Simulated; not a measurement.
Entries from a set of simulations; values are calculated unless marked as measured.

```xyz
5
Lattice="5.382 0.000 0.000 0.000 5.382 0.000 0.000 0.000 5.382" Properties=species:S:1:pos:R:3 pbc="T T T" subject="CsSbSe3 (model cell, started as cubic perovskite with Sb in the octahedra): relaxing the cell for a phonon run" method="DFT PBEsol, scalar-relativistic, plane waves, PAW; PAW set soft_1" program="unnamed code" settings_of_one_run="cutoff 420 eV, 8×8×8 k-mesh, Methfessel-Paxton occupations, smearing width 0.2 eV, PAW set soft 1" cost="4 runs, 16 s in all on 8 threads of Arm Neoverse V2, shared host (the runs of this entry)" notes="The structure was built from a prototype and need not be the compound’s stable phase. Spin-orbit coupling is left out, which can matter for the heavy elements here. The PAW files were made for PBE and serve the other functionals too. The starting cell was built on a prototype and not taken from a measurement, so the phase need not exist." space_group_after_relaxation_within_0p01_a="Pm-3m" lattice_constant_a="5.382 Å" lattice_constant_b="5.382 Å" lattice_constant_c="5.382 Å" volume_per_atom="31.2 Å³"
Cs    0.000    0.000    0.000
Sb    2.691    2.691    2.691
Se    2.691    2.691    0.000
Se    2.691    0.000    2.691
Se    0.000    2.691    2.691
```

[Logs are printed without paths, hosts, clocks, repeated set-up lines and the standing remarks that a program may print on its own settings, such as how far it seeks lower states.]

[Hosts, paths, dates, database ids (printed as entryN), source tags and the programs' standing remarks are cut or masked in the printed files.]
